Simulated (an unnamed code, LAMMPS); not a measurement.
# Liquid mixture of tetramethylsilane and dimethyl sulfoxide at 300 K (95 atoms): cheaper and dearer calculations compared, part 2 of 2

Aim: see how far forces, energy, pressure and gap of liquid mixture of tetramethylsilane and dimethyl sulfoxide at 300 K (95 atoms) move when the settings change, and what each change costs. A setting counts as converged where the r.m.s. difference of forces stays under 1 % of the r.m.s. force.

unnamed code; Kohn-Sham DFT, PBE+D3(BJ), PAW (set soft_2), plane waves.

The cell: 22 C, 5 Si, 66 H, 1 S and 1 O. The network of contacts between molecules at the start is that of the classical potential that made the cell. The density was typed from a rule of thumb and may lie off the real one at this temperature. Only the Γ point is sampled in the main run, in a cell whose shortest periodic width is 11 Å.

So far. Step 6 (K-mesh 2×2×2): Forces differ from the reference by 2.4 meV/Å r.m.s., 0.30 % of their size, well within a tolerance of 1 %; the energy by -0.28 meV/atom and the gap by -0.015 eV. It took 54 s and 9 cycles; the reference's time can't be set against it, since the two runs asked for unlike analyses. Step 7 (Functional r2SCAN+D3(BJ) (500 eV)): Forces differ from the reference by 126 meV/Å r.m.s., 16 % of their size; the pressure by -1.1 GPa and the gap by +0.64 eV.

## (9) The reference in detail (continued)

Valence density in the ac plane at fractional y = 0.372, with atoms of Si and H and C within 0.2 Å of it. It is the smooth field of the valence electrons, not physical close to the nuclei.

Ten even steps from '0' (0.0 e/Å³) to '9' (1.9 e/Å³), each cell a mean:
```
000000000000024642000000000000
000000000000138974100000000000
000000000000136787410000000000
000000000000012346410000000000
000000000000000001000000000000
000000123100000000000000000000
000000155200000000000000000000
000000234200000000000000000000
000000133210000100000000000000
000000123211123630000000000000
000000122222357841000000000000
000000110014577520000000010000
000000111013345310000001110000
000000012111123310000011210000
000000011100001100000011111000
100000011100000000000110012222
410000122100000000011221025676
510000011000000001123432124799
310000000000111001235531112466
100000000001242000137520000122
000000000000121000038510000000
000000000000000000012100000000
000000000000000000000000000000
000000000000001210000000000000
```
Columns run along a (10.8 Å), rows up along c (10.8 Å). Atoms in or near the plane, at fractional coordinates: Si at (0.30, 0.50), H at (0.26, 0.74), H at (0.52, 0.58), Si at (0.80, 0.33), C at (0.95, 0.27), H at (0.68, 0.13), C at (0.51, 0.92), H at (0.59, 0.86).

Mean Löwdin charges: C -0.78, H +0.20, O -0.78, S +1.23, Si +1.23 e (they miss 1.4 % of the electrons, so they add up to more than the cell's charge).

## (10) Structure statistics

These statistics describe the geometry on which the runs were made.

Density 0.693 g/cm³, 13.10 Å³ an atom.

Pair distribution functions g(r), in bins of 0.2 Å:

```
r (Å)  total   H-H    H-C   H-Si   H-O   H-S   C-C
 1.00   4.21  0.00  13.05   0.00  0.00  0.00  0.00
 1.20   1.90  0.00   5.90   0.00  0.00  0.00  0.00
 1.40   0.00  0.00   0.00   0.00  0.00  0.00  0.00
 1.60   0.77  1.49   0.00   0.00  0.00  0.00  0.00
 1.80   2.40  3.47   0.00   0.00  0.00  0.00  0.00
 2.00   0.11  0.22   0.00   0.00  0.00  0.00  0.00
 2.20   0.30  0.52   0.00   0.00  0.00  2.90  0.00
 2.40   1.18  0.59   0.00  10.71  1.23  5.26  0.00
 2.60   0.95  1.01   0.25   4.14  2.10  1.13  0.29
 2.80   0.75  0.95   0.60   0.00  0.94  0.00  1.52
 3.00   1.37  0.93   2.00   0.00  0.88  0.00  4.96
 3.20   1.25  1.00   2.19   0.15  0.70  0.74  0.42
 3.40   1.19  1.13   1.73   0.26  1.28  1.30  0.17
 3.60   1.07  1.19   1.14   0.69  0.58  0.57  1.24
 3.80   1.09  1.09   1.35   0.62  2.05  0.52  0.85
 4.00   1.35  1.45   1.50   0.65  0.00  0.95  1.68
 4.20   1.09  1.29   0.81   1.44  0.85  0.88  1.05
 4.40   1.03  1.21   0.72   1.01  1.19  1.13  0.95
 4.60   0.93  0.99   0.79   1.56  0.72  0.36  0.67
 4.80   0.92  0.91   1.04   0.78  0.34  1.61  0.45
 5.00   0.88  0.82   0.86   0.96  0.89  0.61  0.67
 5.20   0.79  0.71   0.79   0.89  0.83  1.11  0.91
```

Bonds by pair of elements; cutoffs follow the first minimum of g(r), held within bounds set by covalent radii, and pairs that aren't listed don't count as bonded:

```
pair A-B  cutoff (Å)  bonds  mean length (Å)  spread (Å)  shortest (Å)  B about A  A about B
     H-C        1.34     66             1.09       0.028          1.03          1          3
    C-Si        2.27     20             1.83       0.041          1.76      0.909          4
     C-S        2.17      2             1.79        0.01          1.78      0.091          2
     O-S        1.93      1             1.50           0          1.50          1          1
```

How many atoms have how many bonded neighbours:

```
element  mean   1  3   4
      C     4   0  0  22
      H     1  66  0   0
      O     1   1  0   0
      S     3   0  1   0
     Si     4   0  0   5
```

Bond angles (no mean is given where the spread exceeds 20°):

```
 angle  count  mean (°)  spread (°)
 H-C-H     66       106         4.6
H-C-Si     60       113         4.3
C-Si-C     30       109         3.8
 H-C-S      6       107         3.7
 C-S-O      2       102         3.8
```

With the cutoffs above, all C atoms have 4, all H atoms have 1, all O atoms have 1 and all S atoms have 3 bonded neighbours. The H-C-H angle averages 106° with a spread of 5°.

Local excerpt of 15 atoms (numbers count through the whole input) about C18, which bears the longest force; x, y, z are measured from there.

```
atom      x      y      z  distance (Å)  bonds  Löwdin charge (e)     Fx     Fy  Fz (eV/Å)
 C18   0.00   0.00   0.00          0.00      4              -0.78  -2.35   0.22      -2.10
 H25   0.18  -1.09  -0.02          1.11      1               0.19  -0.31   0.41      -0.19
 H24  -1.08   0.22   0.23          1.12      1               0.18   0.59  -0.51       0.09
 H23   0.06   0.43  -1.05          1.14      1               0.19   0.20  -0.65       0.75
Si19   1.16   0.82   1.11          1.80      4               1.27  -0.05   0.80      -0.40
 C20   2.07  -0.58   1.68          2.73      4              -0.82   2.65  -0.68       0.86
 H27   1.39  -1.21   2.19          2.87      1               0.20  -0.91  -0.88       0.93
 C22   2.23   1.94   0.17          2.96      4              -0.80  -0.06   2.58      -0.13
 H26   2.53  -1.22   0.95          2.96      1               0.20   0.05  -0.49      -1.21
 H34   2.45   1.57  -0.79          3.02      1               0.21   0.67  -1.03      -1.23
 C21   0.40   1.60   2.56          3.04      4              -0.80   1.43   0.71       1.17
 H95  -2.27   1.89  -0.95          3.10      1               0.20  -1.52   0.23       0.67
 H49  -1.22  -2.68   1.08          3.14      1               0.18   0.27  -0.32       0.97
 H76   1.49  -2.61  -0.93          3.15      1               0.19   0.50   1.12       0.96
 H29  -0.43   2.19   2.29          3.19      1               0.21  -1.54   0.81      -0.27
```

The column of bonds counts only the pairs H-C within 1.34 Å, C-Si within 2.27 Å, C-S within 2.17 Å, O-S within 1.93 Å; other neighbours, such as metal atoms beside each other in a compound, aren't counted, and periodic images can show an atom twice.

## (11) Outcome

| Quantity | Value |
| --- | --- |
| free energy per atom | -118.2711 eV/atom |
| pressure | 3.402 GPa |
| r.m.s. force component | 0.81 eV/Å |
| gap (highest filled to lowest empty level) | 4.127 eV |
| wall time of the 5 DFT runs | 3.2 min |

In words: Tightening the reference moves its forces by 0.67 % with a cutoff of 600 eV and 0.30 % with the k-mesh 2×2×2, within the tolerance. Among the changes of functional, dispersion, potentials or spin set against this reference, functional r2SCAN+D3(BJ) (500 eV) moves the forces most, by 126 meV/Å r.m.s. (16 %).

Between filled and empty levels lie 4.13 eV (at Γ alone); a semilocal functional tends to put such gaps too low. In a disordered cell it changes from sample to sample and from frame to frame. With the cutoffs above, all C atoms have 4, all H atoms have 1, all O atoms have 1 and all S atoms have 3 bonded neighbours.

**Limits.** The force components of 0.81 eV/Å r.m.s. hold both thermal displacement and the mismatch between the potential that made the cell and DFT, above all in bond lengths inside molecules. The pressure of 3.4 GPa is that of one thermal frame, in which the classical model's bond lengths enter as well as the volume, without the kinetic term and with the strain of bonds inside molecules.

Measured cost of this study's runs, whether or not they are used above (Si5H66C22SO, 95 atoms), on shared hosts:

| program | run | level | k-mesh | cutoff | hardware | wall time |
| --- | --- | --- | --- | --- | --- | --- |
| unnamed code | SCF and DOS | PBE+D3(BJ) | 1×1×1 | 420 eV | 4 threads of Arm Neoverse V2 | 7.5 s |
| unnamed code | SCF and DOS | r2SCAN+rVV10 | 1×1×1 | 500 eV | 4 threads of Arm Neoverse V2 | 91 s |
| unnamed code | SCF and DOS | PBE+D3(BJ) | 1×1×1 | 600 eV | 4 threads of Arm Neoverse V2 | 13 s |
| unnamed code | SCF and DOS | PBE+D3(BJ) | 2×2×2 | 420 eV | 4 threads of Arm Neoverse V2 | 54 s |
| unnamed code | SCF and DOS | r2SCAN+D3(BJ) | 1×1×1 | 500 eV | 4 threads of Arm Neoverse V2 | 26 s |

[Logs are printed without paths, hosts, clocks, repeated set-up lines and the standing remarks that a program may print on its own settings, such as how far it seeks lower states.]

[Hosts, paths, dates, database ids (printed as entryN), source tags and the programs' standing remarks are cut or masked in the printed files.]
